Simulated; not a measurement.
## Charge state +1 of Si_Ga in GaN (F-43m)

Aim: the structure, spin and electronic states of Si_Ga in GaN (F-43m) with charge +1. The model is a cell of 54 host atoms with 1 Ga taken out and 1 Si put in.

Calculated with an electronic-structure code; plane-wave PAW DFT, r2SCAN; relaxation and single points of a defect supercell at fixed charge in a uniform background.

### Step 1. The starting structure

The cell holds 54 atoms: 26 Ga, 27 N and 1 Si. Cell: a = 9.542 Å, b = 9.542 Å, c = 9.542 Å, α = 60.0°, β = 60.0°, γ = 60.0°. It derives from GaN (space group F-43m). Nearest the centre at fractional (0.333, 0.667, 0.667): Si35 at 0.00 Å, N30 at 1.95 Å, N18 at 1.95 Å, N34 at 1.95 Å, N36 at 1.95 Å, Ga33 at 3.18 Å, Ga51 at 3.18 Å, Ga29 at 3.18 Å. The cell carries charge +1.

Structure file:

```xyz
54
Lattice="0.0000 6.7473 6.7473 6.7473 0.0000 6.7473 6.7473 6.7473 0.0000" Properties=species:S:1:pos:R:3 pbc="T T T"
Ga    0.0000    0.0000    0.0000
N     1.1245    1.1245    1.1245
Ga    2.2491    2.2491    0.0000
N     3.3736    3.3736    1.1245
Ga    4.4982    4.4982    0.0000
N     5.6227    5.6227    1.1245
Ga    2.2491    0.0000    2.2491
N     3.3736    1.1245    3.3736
Ga    4.4982    2.2491    2.2491
N     5.6227    3.3736    3.3736
Ga    6.7473    4.4982    2.2491
N     7.8718    5.6227    3.3736
Ga    4.4982    0.0000    4.4982
N     5.6227    1.1245    5.6227
Ga    6.7473    2.2491    4.4982
N     7.8718    3.3736    5.6227
Ga    8.9964    4.4982    4.4982
N    10.1209    5.6227    5.6227
Ga    0.0000    2.2491    2.2491
N     1.1245    3.3736    3.3736
Ga    2.2491    4.4982    2.2491
N     3.3736    5.6227    3.3736
Ga    4.4982    6.7473    2.2491
N     5.6227    7.8718    3.3736
Ga    2.2491    2.2491    4.4982
N     3.3736    3.3736    5.6227
Ga    4.4982    4.4982    4.4982
N     5.6227    5.6227    5.6227
Ga    6.7473    6.7473    4.4982
N     7.8718    7.8718    5.6227
Ga    4.4982    2.2491    6.7473
N     5.6227    3.3736    7.8718
Ga    6.7473    4.4982    6.7473
N     7.8718    5.6227    7.8718
Si    8.9964    6.7473    6.7473
N    10.1209    7.8718    7.8718
Ga    0.0000    4.4982    4.4982
N     1.1245    5.6227    5.6227
Ga    2.2491    6.7473    4.4982
N     3.3736    7.8718    5.6227
Ga    4.4982    8.9964    4.4982
N     5.6227   10.1209    5.6227
Ga    2.2491    4.4982    6.7473
N     3.3736    5.6227    7.8718
Ga    4.4982    6.7473    6.7473
N     5.6227    7.8718    7.8718
Ga    6.7473    8.9964    6.7473
N     7.8718   10.1209    7.8718
Ga    4.4982    4.4982    8.9964
N     5.6227    5.6227   10.1209
Ga    6.7473    6.7473    8.9964
N     7.8718    7.8718   10.1209
Ga    8.9964    8.9964    8.9964
N    10.1209   10.1209   10.1209
```

Screening for the image-charge correction: ε∞ = 6.00, ε0 = 10.56, computed on the host (DFPT, PBEsol, on the r2SCAN cell), and a cell off the functional's own equilibrium shifts the ionic part.

The cell's shortest repeat is 9.5 Å.

### Step 2. Geometry, r2SCAN

Random displacements of about 0.05 Å break the site symmetry at the start, so that the relaxation can reach a distorted minimum if there is one. Forces are taken on a 2×2×2 shifted mesh. The cell holds 1 electron fewer than the neutral one, with a uniform background that keeps it neutral on the whole.

Input file qp1.relax/input.yaml:

```yaml
crystal:
  lattice:
    - [0.0, 6.74729083, 6.74729083]
    - [6.74729083, 0.0, 6.74729083]
    - [6.74729083, 6.74729083, 0.0]
  atoms:
    - { symbol: Ga, position: [0.0, 0.0, 0.0] }
    - { symbol: "N", position: [0.08333333, 0.08333333, 0.08333333] }
    - { symbol: Ga, position: [0.0, 0.0, 0.33333333] }
    - { symbol: "N", position: [0.08333333, 0.08333333, 0.41666667] }
    - { symbol: Ga, position: [0.0, 0.0, 0.66666667] }
    - { symbol: "N", position: [0.08333333, 0.08333333, 0.75] }
    - { symbol: Ga, position: [0.0, 0.33333333, 0.0] }
    - { symbol: "N", position: [0.08333333, 0.41666667, 0.08333333] }
    - { symbol: Ga, position: [0.0, 0.33333333, 0.33333333] }
    - { symbol: "N", position: [0.08333333, 0.41666667, 0.41666667] }
    - { symbol: Ga, position: [0.0, 0.33333333, 0.66666667] }
    - { symbol: "N", position: [0.08333333, 0.41666667, 0.75] }
    - { symbol: Ga, position: [0.0, 0.66666667, 0.0] }
    - { symbol: "N", position: [0.08333333, 0.75, 0.08333333] }
    - { symbol: Ga, position: [0.0, 0.66666667, 0.33333333] }
    - { symbol: "N", position: [0.08333333, 0.75, 0.41666667] }
    - { symbol: Ga, position: [0.0, 0.66666667, 0.66666667] }
    - { symbol: "N", position: [0.08333333, 0.75, 0.75] }
    - { symbol: Ga, position: [0.33333333, 0.0, 0.0] }
    - { symbol: "N", position: [0.41666667, 0.08333333, 0.08333333] }
    - { symbol: Ga, position: [0.33333333, 0.0, 0.33333333] }
    - { symbol: "N", position: [0.41666667, 0.08333333, 0.41666667] }
    - { symbol: Ga, position: [0.33333333, 0.0, 0.66666667] }
    - { symbol: "N", position: [0.41666667, 0.08333333, 0.75] }
    - { symbol: Ga, position: [0.33333333, 0.33333333, 0.0] }
    - { symbol: "N", position: [0.41666667, 0.41666667, 0.08333333] }
    - { symbol: Ga, position: [0.33333333, 0.33333333, 0.33333333] }
    - { symbol: "N", position: [0.41666667, 0.41666667, 0.41666667] }
    - { symbol: Ga, position: [0.33333333, 0.33333333, 0.66666667] }
    - { symbol: "N", position: [0.41666667, 0.41666667, 0.75] }
    - { symbol: Ga, position: [0.33333333, 0.66666667, 0.0] }
    - { symbol: "N", position: [0.41666667, 0.75, 0.08333333] }
    - { symbol: Ga, position: [0.33333333, 0.66666667, 0.33333333] }
    - { symbol: "N", position: [0.41666667, 0.75, 0.41666667] }
    - { symbol: Si, position: [0.33333333, 0.66666667, 0.66666667] }
    - { symbol: "N", position: [0.41666667, 0.75, 0.75] }
    - { symbol: Ga, position: [0.66666667, 0.0, 0.0] }
    - { symbol: "N", position: [0.75, 0.08333333, 0.08333333] }
    - { symbol: Ga, position: [0.66666667, 0.0, 0.33333333] }
    - { symbol: "N", position: [0.75, 0.08333333, 0.41666667] }
    - { symbol: Ga, position: [0.66666667, 0.0, 0.66666667] }
    - { symbol: "N", position: [0.75, 0.08333333, 0.75] }
    - { symbol: Ga, position: [0.66666667, 0.33333333, 0.0] }
    - { symbol: "N", position: [0.75, 0.41666667, 0.08333333] }
    - { symbol: Ga, position: [0.66666667, 0.33333333, 0.33333333] }
    - { symbol: "N", position: [0.75, 0.41666667, 0.41666667] }
    - { symbol: Ga, position: [0.66666667, 0.33333333, 0.66666667] }
    - { symbol: "N", position: [0.75, 0.41666667, 0.75] }
    - { symbol: Ga, position: [0.66666667, 0.66666667, 0.0] }
    - { symbol: "N", position: [0.75, 0.75, 0.08333333] }
    - { symbol: Ga, position: [0.66666667, 0.66666667, 0.33333333] }
    - { symbol: "N", position: [0.75, 0.75, 0.41666667] }
    - { symbol: Ga, position: [0.66666667, 0.66666667, 0.66666667] }
    - { symbol: "N", position: [0.75, 0.75, 0.75] }
  host:
    repeats: [3, 3, 3]
    atoms:
      - { symbol: Ga, position: [0.0, 0.0, 0.0] }
      - { symbol: "N", position: [0.25, 0.25, 0.25] }
total_charge: 1
basis:
  ecutwfc: 500
  xc_grid: 2
hamiltonian:
  xc: r2scan
  pseudopotentials: { kind: paw, paw: { folder: soft_1 } }
kpoints:
  mp_grid: { grid: [2, 2, 2], shift: [0.5, 0.5, 0.5] }
scf:
  occupations: { method: fixed }
  max_iter: 60
output:
  forces: true
  charged_corrections:
    epsilon: 6.0
    static_epsilon: 10.56
    defect_position: [0.333333, 0.666667, 0.666667]
relax:
  f_tol: 0.02
  max_steps: 80
  random_displacement: { amplitude: 0.05, seed: 5163 }
checkpoint:
  write: "../qp1.relax.run"
  compress: false
  write_wavefunctions: true
  write_every: 100000
```

Command:

```console
$ dft run input.yaml --threads 4 --pin off --max-ram 15073MiB --backend cpu --events-out ev --progress --plain --runs-dir out
```

Numbers of over 12 decimals in the logs are rounded to 6 here.

The log of the run:

```text
[... repeated set-up lines and file paths are left out, and long positions are rounded to six places ...]
Engine: dft, aarch64-unknown-linux-gnu
Pseudopotentials: kind: paw
Pseudopotential: Ga, paw, valence charge 13, recommended cutoff 500 eV (meta_gga), soft_1/Ga.paw
Pseudopotential: N, paw, valence charge 5, recommended cutoff 500 eV (meta_gga), soft_1/N.paw
Pseudopotential: Si, paw, valence charge 4, recommended cutoff 500 eV (meta_gga), soft_1/Si.paw
Functional definition: r2SCAN
  parameter k0 = 0.174
  parameter k1 = 0.065
  parameter a1 = 4.9479
  exchange = r2scan_x(k0 = k0, k1 = k1, a1 = a1)
  correlation = r2scan_c
Crystal: 54 atoms, lattice volume = 614.353 Å³
Basis set: ecut = 500 eV, 15593 PW (Γ), exchange–correlation on 144×144×144 points (8 copies of the dense FFT grid, shifted against one another)
Bands: 292, of which v1, the nominal top of the filled ones, is band 238 counted from 1 (237 counted from 0)
Symmetry: 1 space group operations
k-points: 4 of 8 (time reversal used)
Non-local potential: Ga, projectors of the file, l = 0: 2, l = 1: 2, l = 2: 3, l = 3: 1
Non-local potential: N, projectors of the file, l = 0: 2, l = 1: 2, l = 2: 1
Non-local potential: Si, projectors of the file, l = 0: 2, l = 1: 2, l = 2: 1
PAW form: soft (Blöchl's): semilocal exchange-correlation on the pseudo side does not see the compensation charge
PAW frozen core: Ga, regenerated for the run's functional (the file was generated under x = pbe(κ = 0.804, μ = 0.219515), c = pbe(β = 0.066725))
PAW frozen core: N, regenerated for the run's functional (the file was generated under x = pbe(κ = 0.804, μ = 0.219515), c = pbe(β = 0.066725))
PAW frozen core: Si, regenerated for the run's functional (the file was generated under x = pbe(κ = 0.804, μ = 0.219515), c = pbe(β = 0.066725))
PAW one-centre angular grid: Ga, 590 points (default); XC on 160 Gauss nodes
PAW one-centre angular grid: N, 302 points (default); XC on 160 Gauss nodes
PAW one-centre angular grid: Si, 302 points (default); XC on 160 Gauss nodes
Initial density: superposition of atomic densities (chi_scale 0.1, normalization cell, long waves kept (reshape's long-wave potential 0.10 eV rms))
Initial wavefunctions: pseudopotential atomic-orbital guess
Functional: x = r2scan, c = r2scan; τ floored in thin density (d = 2e-4 eV/Å³)
SCF iter   1: F=—  HF=-109637.578185 eV  |F-HF|=—  |Δ(HF+E_count)|=         —  Δρ=1.22e-1  dr2=7.50e1  dr2_τ=7.70e0  ethr=3.10e-3  ⟨swp⟩=4.0  Hψ=3228  notcnv=0  defer=194
preconditioner: auto → Resta (q_TF=auto, 2.615 Å⁻¹)  ε∞=4.3  [insulator: Δε(μ)=3.406 eV  Ē_g=17.960 eV  n_scr=168 (ndim 8)  ℏωp=32.7 eV  f_vac=0.000  ε∞_Penn≈4.3]
SCF iter   2: F=—  HF=-109620.644861 eV  |F-HF|=—  |Δ(HF+E_count)|=    1.69e1  Δρ=5.34e-2  dr2=1.05e1  dr2_τ=1.05e0  ethr=3.10e-3  ⟨swp⟩=3.0  Hψ=2260  notcnv=0  defer=205
SCF iter   3: F=—  HF=-109621.055183 eV  |F-HF|=—  |Δ(HF+E_count)|=   4.10e-1  Δρ=1.84e-2  dr2=1.65e0  dr2_τ=1.10e-1  ethr=2.21e-3  ⟨swp⟩=2.8  Hψ=1312  notcnv=0  defer=203
SCF iter   4: F=—  HF=-109620.935897 eV  |F-HF|=—  |Δ(HF+E_count)|=   1.19e-1  Δρ=4.27e-3  dr2=6.59e-2  dr2_τ=3.19e-3  ethr=3.47e-4  ⟨swp⟩=3.2  Hψ=2160  notcnv=0  defer=208
SCF iter   5: F=—  HF=-109620.979249 eV  |F-HF|=—  |Δ(HF+E_count)|=   4.34e-2  Δρ=1.53e-3  dr2=1.50e-2  dr2_τ=1.92e-3  ethr=1.39e-5  ⟨swp⟩=3.0  Hψ=2014  notcnv=0  defer=208
SCF iter   6: F=—  HF=-109620.974891 eV  |F-HF|=—  |Δ(HF+E_count)|=   4.36e-3  Δρ=3.56e-4  dr2=8.58e-4  dr2_τ=5.12e-5  ethr=3.16e-6  ⟨swp⟩=2.0  Hψ=1935  notcnv=0  defer=208
SCF iter   7: F=—  HF=-109620.975060 eV  |F-HF|=—  |Δ(HF+E_count)|=   1.69e-4  Δρ=1.26e-4  dr2=7.41e-5  dr2_τ=6.50e-6  ethr=1.80e-7  ⟨swp⟩=2.0  Hψ=2071  notcnv=0  defer=208
SCF iter   8: F=—  HF=-109620.975089 eV  |F-HF|=—  |Δ(HF+E_count)|=   2.85e-5  Δρ=5.22e-5  dr2=1.26e-5  dr2_τ=1.15e-6  ethr=2.10e-9  ⟨swp⟩=4.0  Hψ=4040  notcnv=0
SCF iter   9: F=-109620.975091 eV  HF=-109620.975092 eV  |F-HF|=4.68e-7  |Δ(HF+E_count)|=   2.82e-6  Δρ=1.63e-5  dr2=1.70e-6  dr2_τ=1.17e-7  ethr=2.10e-9  ⟨swp⟩=4.0  Hψ=3665  notcnv=0
SCF 1 converged in 9 iterations: F = -109620.975091 eV  dr2 = 1.70e-6
  greatest PAW one-centre occupation: 0.994 electrons in one spin orbital (limit 2), on the Ga atom at site 24 (counted from 0), in its partial waves of l = 2
relax step   1: F+E_penalty+E_count = -109620.97509107 eV  Δ(F+E_penalty+E_count) = +0.000e0 eV  max|allowed force component| = 2.901e0 eV/Å  Δτ_max = 0.0000 Å  (9 SCF iters, dr2 threshold 1.00e-5 eV, accepted)
[... the SCF cycles and remarks between the steps are left out from here to the last step ...]
relax step   2: F+E_penalty+E_count = -109622.61599963 eV  Δ(F+E_penalty+E_count) = -1.641e0 eV  max|allowed force component| = 1.702e0 eV/Å  Δτ_max = 0.0831 Å  (6 SCF iters, dr2 threshold 1.00e-4 eV, accepted)
relax step   3: F+E_penalty+E_count = -109623.23913080 eV  Δ(F+E_penalty+E_count) = -6.231e-1 eV  max|allowed force component| = 1.090e-1 eV/Å  Δτ_max = 0.0753 Å  (6 SCF iters, dr2 threshold 1.00e-4 eV, accepted)
relax step   4: F+E_penalty+E_count = -109623.24446672 eV  Δ(F+E_penalty+E_count) = -5.336e-3 eV  max|allowed force component| = 2.314e-2 eV/Å  Δτ_max = 0.0105 Å  (6 SCF iters, dr2 threshold 7.42e-7 eV, accepted)
SCF iter   1: F=—  HF=-109623.244670 eV  |F-HF|=—  |Δ(HF+E_count)|=         —  Δρ=2.52e-4  dr2=1.80e-4  dr2_τ=3.24e-4  ethr=3.73e-7  ⟨swp⟩=4.0  Hψ=2632  notcnv=0  defer=208
SCF iter   2: F=—  HF=-109623.244768 eV  |F-HF|=—  |Δ(HF+E_count)|=   9.80e-5  Δρ=1.27e-4  dr2=4.29e-5  dr2_τ=5.45e-7  ethr=3.77e-8  ⟨swp⟩=2.0  Hψ=2141  notcnv=0  defer=193
SCF iter   3: F=—  HF=-109623.244712 eV  |F-HF|=—  |Δ(HF+E_count)|=   5.53e-5  Δρ=1.81e-5  dr2=2.81e-6  dr2_τ=1.81e-7  ethr=9.01e-9  ⟨swp⟩=2.0  Hψ=1927  notcnv=0  defer=193
SCF iter   4: F=—  HF=-109623.244712 eV  |F-HF|=—  |Δ(HF+E_count)|=   1.02e-7  Δρ=1.03e-5  dr2=5.88e-7  dr2_τ=7.47e-8  ethr=5.91e-10  ⟨swp⟩=2.0  Hψ=1927  notcnv=0  defer=193
SCF iter   5: F=—  HF=-109623.244712 eV  |F-HF|=—  |Δ(HF+E_count)|=   5.99e-8  Δρ=3.74e-6  dr2=1.03e-7  dr2_τ=3.01e-9  ethr=1.24e-10  ⟨swp⟩=2.0  Hψ=1927  notcnv=0  defer=193
SCF iter   6: F=-109623.244712 eV  HF=-109623.244712 eV  |F-HF|=2.19e-8  |Δ(HF+E_count)|=   6.93e-9  Δρ=1.71e-6  dr2=1.77e-8  dr2_τ=2.68e-9  ethr=2.10e-11  ⟨swp⟩=4.0  Hψ=3108  notcnv=0
SCF 5 converged in 6 iterations: F = -109623.244712 eV  dr2 = 1.77e-8
relax step   5: F+E_penalty+E_count = -109623.24471224 eV  Δ(F+E_penalty+E_count) = -2.455e-4 eV  max|allowed force component| = 2.062e-3 eV/Å  Δτ_max = 0.0021 Å  (6 SCF iters, accepted)
NSCF: frozen V_eff on 4 k-points
the band table was solved once a step of the walk had ended and its energy, with any forces and stress, was formed, with the checks that follow a solve (4552 applications of the Hamiltonian). They found nothing against the state; [...]
iter 1 solved again at ethr=3.72e-12 eV; its pass at ethr=3.10e-3 eV (dr2=1.77e-8 eV) is discarded
SCF iter   1: F=—  HF=-109623.244712 eV  |F-HF|=—  |Δ(HF+E_count)|=         —  Δρ=1.71e-6  dr2=1.77e-8  dr2_τ=2.68e-9  ethr=3.72e-12  ⟨swp⟩=2.0  Hψ=4174  notcnv=0
SCF iter   2: F=-109623.244712 eV  HF=-109623.244712 eV  |F-HF|=4.07e-10  |Δ(HF+E_count)|=   5.97e-9  Δρ=5.26e-7  dr2=2.06e-9  dr2_τ=4.07e-10  ethr=3.72e-12  ⟨swp⟩=3.0  Hψ=3088  notcnv=0
SCF 6 converged in 2 iterations: F = -109623.244712 eV  dr2 = 2.06e-9
NSCF: frozen V_eff on 4 k-points
the band table was solved once a step of the walk had ended and its energy, with any forces and stress, was formed, with the checks that follow a solve (3586 applications of the Hamiltonian). They found nothing against the state; [...]
SCF converged after 2 iterations
Free energy (F): -109623.244712 eV
Harris-Foulkes:  -109623.244712 eV  (|F-HF|=4.07e-10)
Internal energy: -109623.244712 eV  (E = F + TS)
E sigma→0 (E₀):  -109623.244712 eV
Fermi energy:    9.260107 eV
--- Per-component energies (eV) ---
  E_band       = -409.544791
  E_kinetic    = 6407.160796
  E_local      = -37542.203988  (includes V_loc(G=0)·N_el)
  E_nonlocal   = -1326.653605
  E_hartree    = 23692.531822
  E_xc         = -3112.702394
  E_vxc        = -3759.265203  (∫ρ·V_xc dr)
  E_paw        = -56324.532293  (= ΣΔE_a)
  E_vpaw       = -11778.316859  (= ΣTr[D̂ρ^β])
  E_aug_tail   = 0.000497  (compensation charges beyond the density's cutoff)
  E_vtau       = 204.670572  (kinetic-family band-sum trace: ∫τ·v_τ [+ j·A + Jᵃ·Aᵃ] dr)
  E_ewald      = -41398.991165
  E_core_change = -17.854382  (= ΣΔE_core)
  E_smearing   = -0.000000  (= −TS)
  E_closure    = 0.000000  (closes the sum)
  E_deformation_potential = 18.004581  (in the stress; not in F)
  Σ components = -109623.244712   (vs F -109623.244712, Δ=0.00e0)
--- Forces (eV/Å), atoms counted from 1 ---
  atom   1  Ga    -0.00001560    -0.00009376     0.00007410
  atom   2  N      0.00007451    -0.00007131    -0.00004520
  [... 14 atoms left out ...]
  atom  17  Ga    -0.00006276    -0.00020890    -0.00012905
  atom  18  N     -0.00102745    -0.00139229     0.00023119
  [... 6 atoms left out ...]
  atom  25  Ga     0.00007373     0.00014619    -0.00024581
  [... 3 atoms left out ...]
  atom  29  Ga    -0.00019731    -0.00009818    -0.00010297
  atom  30  N     -0.00064896    -0.00058088     0.00044693
  [... 2 atoms left out ...]
  atom  33  Ga    -0.00052614    -0.00048829     0.00007628
  atom  34  N      0.00092618     0.00052510    -0.00200451
  atom  35  Si     0.00056796     0.00067688    -0.00085058
  atom  36  N      0.00048753     0.00116742     0.00156803
  [... 10 atoms left out ...]
  atom  47  Ga    -0.00014194    -0.00012183     0.00016961
  [... 7 atoms left out ...]
  max |Σ_I F_I| component: 2.94e-3 eV/Å
--- Charged-cell corrections in eV (Makov–Payne, q = +1.000 e, ε = 10.560) ---
  F (periodic)     = -109623.244712  (uncorrected; the corrections below are reported, never added to it)
  E_corr1          = +0.231646  (monopole, q²α_M/2εL)
  F Makov-Payne    = -109623.013066  (F + E_corr1; no measured alignment; for a localised charge, not one spread in a band: unchecked)
  no potential alignment in this run, which stands beside a crystal: run the host's input off dft write-host-input, and read the two finished runs by dft place-levels (neither reads a slab, a wire or a sheet, whose cell leaves a vacuum)
--- Band table (eV) ---
  k-point 0: bands = ["-7.5788", "-7.0286", "-6.7451", "-6.6127", [... 284 left out ...] "18.5866", "18.8628", "18.9787", "19.7957"]
  k-point 1: bands = ["-7.5065", "-7.0132", "-6.8540", "-6.7276", [... 284 left out ...] "18.4252", "18.5362", "19.0156", "19.1672"]
  [... further k-points left out ...]
--- Relaxed structure (5 steps of the walk, 5 accepted, 0 SCFs on fresh bases) ---
  F+E_penalty+E_count = -109623.24471224 eV   max|allowed force component| = 2.062e-3 eV/Å
  atoms:
    - { symbol: Ga, position: [-0.000490, 0.000187, 0.000871] }
    - { symbol: N, position: [0.083324, 0.082999, 0.083682] }
    [... 14 atoms left out ...]
    - { symbol: Ga, position: [0.001808, 0.664920, 0.665607] }
    - { symbol: N, position: [0.103460, 0.742952, 0.743644] }
    [... 6 atoms left out ...]
    - { symbol: Ga, position: [0.332001, 0.334739, 0.001338] }
    [... 3 atoms left out ...]
    - { symbol: Ga, position: [0.331999, 0.334729, 0.665604] }
    - { symbol: N, position: [0.410031, 0.436379, 0.743639] }
    [... 2 atoms left out ...]
    - { symbol: Ga, position: [0.331998, 0.664918, 0.335417] }
    - { symbol: N, position: [0.410045, 0.742961, 0.437043] }
    - { symbol: Si, position: [0.333380, 0.666299, 0.666966] }
    - { symbol: N, position: [0.410004, 0.742932, 0.743614] }
    [... 10 atoms left out ...]
    - { symbol: Ga, position: [0.667735, 0.334740, 0.665606] }
    [... 7 atoms left out ...]
```

It took 5.2 min on 4 threads of Arm Neoverse V1, shared host; peak memory 5.1 GiB.

The steps of the relaxation:

```tsv
step	energy less that of the first step (eV)	largest force component (eV/Å)
1	0.0000	2.9012
2	-1.6409	1.7020
3	-2.2640	0.1090
4	-2.2694	0.0231
5	-2.2696	0.0021
```

The atoms that moved most (Å, from the sites as typed, ahead of the random displacement, the mean shift of all atoms taken out):

```tsv
atom	dx	dy	dz	length
N36	-0.091	-0.091	-0.091	0.157
N18	-0.090	0.090	0.090	0.156
N30	0.090	-0.090	0.090	0.156
N34	0.090	0.090	-0.090	0.156
Ga51	0.003	0.019	-0.003	0.019
Ga21	0.019	0.003	-0.003	0.019
Ga13	-0.003	0.019	0.003	0.019
Ga47	0.003	-0.003	0.019	0.019
```

The largest force component ends at 0.0021 eV/Å, within the tolerance of 0.02 eV/Å. The energy fell by 2.27 eV, counted from the randomly displaced start.

Neighbours of Si35 at the end:

```tsv
atom	distance (Å)
N36	1.791
N18	1.791
N30	1.791
N34	1.791
Ga33	3.177
Ga17	3.177
Ga29	3.177
Ga21	3.177
Ga51	3.177
Ga47	3.177
Ga5	3.177
Ga13	3.177
Ga25	3.177
Ga53	3.177
Ga23	3.177
Ga31	3.177
```

(Continued in part 2 of 2.)

[Logs are printed without paths, hosts, clocks, repeated set-up lines and the standing remarks that a program may print on its own settings, such as how far it seeks lower states.]

[Hosts, paths, dates, database ids (printed as entryN), source tags and the programs' standing remarks are cut or masked in the printed files.]

[A defect's name tells the site on which it was built; relaxed atoms can leave that site.]

[For some hosts the program warned that the k-mesh of the response run may be too coarse for force constants and the static dielectric constant; such warnings are not shown here.]
